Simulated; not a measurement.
# How fast states decay through KRb2Na2Cl5, part 3 of 3

Aim: relax a made-up compound, KRb2Na2Cl5, and see how good a tunnel barrier it would be. It is built by putting Rb for part of the Na in the KNa4Cl5 structure of space group Immm, with the volume rescaled by atomic radii. The parent structure comes from the Materials Project.

r2SCAN DFT, plane waves, PAW files (the session's first sound run).

So far. Step 5 (Decay over the two-dimensional zone): The least value on the mesh is 0.408 Å⁻¹ at +2.75 eV. At that energy the listed points give about 0.408 Å⁻¹ by interpolation, so the mesh holds no clearly slower state. Step 6 (Band edges at another level, cutoff 420 eV): The searched edges give 4.69 eV, as on the mesh.

The structure was built from a prototype and need not be the compound's stable phase.

**7. Complex bands at another level, cutoff 420 eV**

This step: PBEsol DFT, plane waves, PAW files; complex bands by layer matching along the plane's normal.

The complex bands at that level, over its own gap, at (0, 0) and (0.5, 0).

input.yaml reads:

```yaml
crystal:
  lattice:
    - [6.315615396, 0.0, 0.0]
    - [0.0, 4.231957832, 0.0]
    - [3.157807698, 2.115978916, 11.052691603]
  atoms:
    - { symbol: K, position: [0.0104418484, 0.0104418484, 0.9791163032] }
    - { symbol: Na, position: [0.6026215547, 0.6026215547, 0.7947568906] }
    - { symbol: Na, position: [0.1935891432, 0.1935891432, 0.6128217136] }
    - { symbol: Rb, position: [0.7928889581, 0.7928889581, 0.4142220838] }
    - { symbol: Rb, position: [0.4006300744, 0.4006300744, 0.1987398512] }
    - { symbol: Cl, position: [0.9062428742, 0.4062428742, 0.1875142516] }
    - { symbol: Cl, position: [0.684592077, 0.184592077, 0.630815846] }
    - { symbol: Cl, position: [0.2843874789, 0.7843874789, 0.4312250422] }
    - { symbol: Cl, position: [0.5137559848, 0.0137559848, 0.9724880304] }
    - { symbol: Cl, position: [0.1108500061, 0.6108500061, 0.7782999878] }
kpoints:
  mp_grid: { grid: [6, 6, 6] }
scf:
  occupations: { method: fixed }
hamiltonian:
  xc: pbesol
output:
  eigenvalues: true
  transmission:
    leads: [[0, 0]]
    kpoints: [[0.0, 0.0], [0.5, 0.0]]
    e_range: [-1.0, 5.69]
    de: 0.17
```

Run with:

```bash
$ dft run input.yaml --threads 2 --pin off --max-ram 4096MiB --backend cpu --events-out ev --progress --plain --runs-dir out
```

Numbers of over 12 decimals in the logs are rounded to 6 here.

The program printed:

```text
[...]
Crystal: 10 atoms, lattice volume = 295.410 Å³
Basis set: ecut = 420 eV, 5761 PW (Γ)
Bands: 50, of which v1, the nominal top of the filled ones, is band 40 counted from 1 (39 counted from 0)
Symmetry: 4 space group operations
[...]
k-points: 46 of 216 (time reversal used)
[...]
SCF iter   1: F=—  HF=-16224.375573 eV  |F-HF|=—  |Δ(HF+E_count)|=         —  Δρ=3.17e-3  dr2=4.51e-2  ethr=1.77e-3  ⟨swp⟩=5.5  Hψ=8480  notcnv=0  defer=252
[...]
SCF iter   6: F=-16224.359423 eV  HF=-16224.359423 eV  |F-HF|=1.43e-7  |Δ(HF+E_count)|=   1.73e-6  Δρ=4.30e-6  dr2=5.47e-8  ethr=1.25e-10  ⟨swp⟩=14.1  Hψ=13120  notcnv=0
SCF 1 converged in 6 iterations: F = -16224.359423 eV  dr2 = 5.47e-8
[...]
transmission: 19 of 38 steps passed
transmission: 38 of 38 steps passed
SCF converged after 6 iterations
Free energy (F): -16224.359423 eV
[...]
Internal energy: -16224.359423 eV  (E = F + TS)
E sigma→0 (E₀):  -16224.359423 eV
Fermi energy:    1.035166 eV
[...]
--- Band table (eV; the first three rows and the last of 46) ---
  k-point 0: bands = [... 36 lower, 0.7904, 0.9601, 0.9744, 1.0352, 5.7221, 7.2258, 7.5214, 7.8089, ... 6 higher]
  k-point 1: bands = [... 36 lower, 0.8085, 0.9301, 0.9538, 1.0329, 5.8024, 7.1159, 7.3150, 8.0365, ... 6 higher]
  k-point 2: bands = [... 36 lower, 0.8266, 0.8399, 0.9378, 1.0282, 6.0262, 6.7563, 7.2069, 8.1692, ... 6 higher]
  k-point 45: bands = [... 36 lower, 0.7348, 0.8267, 0.8478, 0.8545, 8.2745, 8.3014, 8.4968, 8.5806, ... 6 higher]
--- Transmission ---
  basis      : 235 plane waves across, 19 finite elements along
  points     : 2, as listed
[...]
channels       : 0.000000e0 a spin
[...]
slowest decay  : 0.3713 /Å at (0.0000, 0.0000)
```

Run time: 2.1 min. Hardware: 2 threads of Arm Neoverse V1, shared host; peak memory 1 GiB; 3.6 min of CPU time.

This step gave:

```yaml
level_to_which_the_leads_are_filled: 2.343 eV from the Fermi level
decay_constant_at_the_filling_level_zone_centre: 0.3714 Å⁻¹
decay_constant_at_the_filling_level_slowest_listed_point: 0.3713 Å⁻¹
```

K parallel (0, 0); values up to 1.5 1/Å, a degenerate pair printed once or twice; energies at which all values exceed this have no row. Table of Im kz of the slowest decaying states by energy, zero at the highest filled level on the SCF mesh:

```csv
energy (eV),decay 1 (Å⁻¹),decay 2 (Å⁻¹),decay 3 (Å⁻¹),decay 4 (Å⁻¹)
-1.00,0.403,0.689,1.11,1.19
-0.66,0.00584,0.0904,0.483,0.512
-0.32,0.0186,0.211,1.06,1.14
0.02,0.121,0.230,0.255,0.319
0.36,0.247,0.339,0.553,0.632
0.70,0.305,0.390,0.650,0.691
1.04,0.339,0.424,0.707,0.728
1.38,0.360,0.447,0.744,0.752
1.72,0.371,0.463,0.768,0.769
2.06,0.375,0.472,0.777,0.786
2.40,0.371,0.477,0.782,0.797
2.57,0.367,0.478,0.783,0.801
2.91,0.354,0.477,0.782,0.805
3.25,0.334,0.473,0.777,0.787
3.59,0.305,0.464,0.754,0.771
3.93,0.264,0.452,0.718,0.761
4.27,0.204,0.436,0.681,0.750
4.61,0.0910,0.415,0.640,0.736
4.95,0.388,0.597,0.711,0.720
5.29,0.0109,0.351,0.550,0.673
5.63,0.297,0.500,0.635,0.670
```

K parallel (0.5, 0); values up to 1.5 1/Å, a degenerate pair printed once or twice; energies at which all values exceed this have no row. Table of Im kz of the slowest decaying states by energy, zero at the highest filled level on the SCF mesh:

```csv
energy (eV),decay 1 (Å⁻¹),decay 2 (Å⁻¹),decay 3 (Å⁻¹),decay 4 (Å⁻¹)
-1.00,0.0398,0.678,0.730,1.22
-0.49,0.126,0.328,0.567,1.18
0.02,0.229,0.446,0.716,1.15
0.36,0.327,0.593,0.797,1.13
0.87,0.396,0.693,0.856,1.10
1.38,0.432,0.743,0.885,1.07
1.89,0.451,0.770,0.899,1.03
2.40,0.457,0.784,0.905,0.989
2.74,0.456,0.787,0.906,0.960
3.25,0.447,0.785,0.906,0.909
3.76,0.429,0.777,0.854,0.902
4.27,0.401,0.763,0.795,0.892
4.61,0.377,0.751,0.754,0.881
5.12,0.327,0.687,0.729,0.857
5.63,0.248,0.610,0.702,0.825
```

At the listed wavevectors the last open channel is at -0.15 eV and the next at +4.78 eV on the grid. At +2.40 eV, the grid energy nearest the filling level (the middle of the gap on the SCF mesh), the slowest state at the listed wavevectors decays with κ = 0.371 Å⁻¹, its amplitude falling by e over 2.7 Å; the first such run, plane (001), gave 0.407 Å⁻¹.

**8. The same cell, other settings**

This step: r2SCAN DFT, plane waves, PAW files; complex bands by layer matching along the plane's normal; changed: output.transmission.leads = [[0, 5], [1, 9]], scf.max_iter = 75.

This run repeats an earlier one, its twin (the complex run, plane (001)), with two settings changed (output.transmission.leads, scf.max_iter; files written aside). The setting was drawn as a possible misstep, on purpose. Where the input is shown as a difference, that is against the step before, not the twin.

input.yaml, as its differences from that of step 7:

```diff
@@ -20,4 +20,5 @@
   occupations: { method: fixed }
+  max_iter: 75
 hamiltonian:
-  xc: pbesol
+  xc: r2scan
 output:
@@ -25,5 +26,5 @@
   transmission:
-    leads: [[0, 0]]
+    leads: [[0, 5], [1, 9]]
     kpoints: [[0.0, 0.0], [0.5, 0.0]]
-    e_range: [-1.0, 5.69]
-    de: 0.17
+    e_range: [-1.0, 6.51]
+    de: 0.19
```

The program printed:

```text
Error: inconsistent input (output.transmission.leads, crystal): the sites of the lead [0, 5] differ in their species, or no multiple of their step up to half the cell repeats the moments and Hubbard potentials there.
List the leads and leave barriers out. Name each by two sites of one ion a step apart, counted from 0. A search, which can't tell a lead from a barrier or a film with its gap, finds:
  [5, 5]  Na2Cl5K1Rb2, period 11.0527 Å from a height of 6.41 Å
```

Elapsed: 0.22 s, on 2 threads; peak memory 0.1 GiB.

The program refused the input before any cycle.

The program's message: “Error: inconsistent input (output.transmission.leads, crystal): the sites of the lead [0, 5] differ in their species, or no multiple of their step up to half the cell repeats the moments and Hubbard p …”

The change that led to it: output.transmission.leads = [[0, 5], [1, 9]].

**9. What came out**

| Item | Value |
| --- | --- |
| band gap | 5.51 eV |
| least decay constant at mid-gap, normal to (001) | 0.407 Å⁻¹ |
| least decay constant on a mesh, normal to (001) | 0.408 Å⁻¹ |
| least decay constant, PBEsol | 0.371 Å⁻¹ |

In words: With r2SCAN, the slowest decay at the wavevectors tried is κ = 0.407 Å⁻¹, normal to (001). Through such a film the transmission near mid-gap falls as exp(−2κd), a factor of ten every 2.8 Å. A free electron under a barrier of half the gap would need a mass of 0.23 mₑ to decay at this rate. With PBEsol the gap goes from 5.51 to 4.69 eV and the decay constant, over the first 2 listed wavevectors, from 0.407 to 0.371 Å⁻¹. The compound is made up by substitution; its stability against other phases and against distortions of the cell's symmetry was not tested. r2SCAN still narrows gaps, if less than LDA and GGA do, so real decay constants are likely larger.

[Logs are printed without paths, hosts, clocks, repeated set-up lines and the standing remarks that a program may print on its own settings, such as how far it seeks lower states.]

[Hosts, paths, dates, database ids (printed as entryN), source tags and the programs' standing remarks are cut or masked in the printed files.]

[New means built here by substitution; the compound itself may be known and measured.]
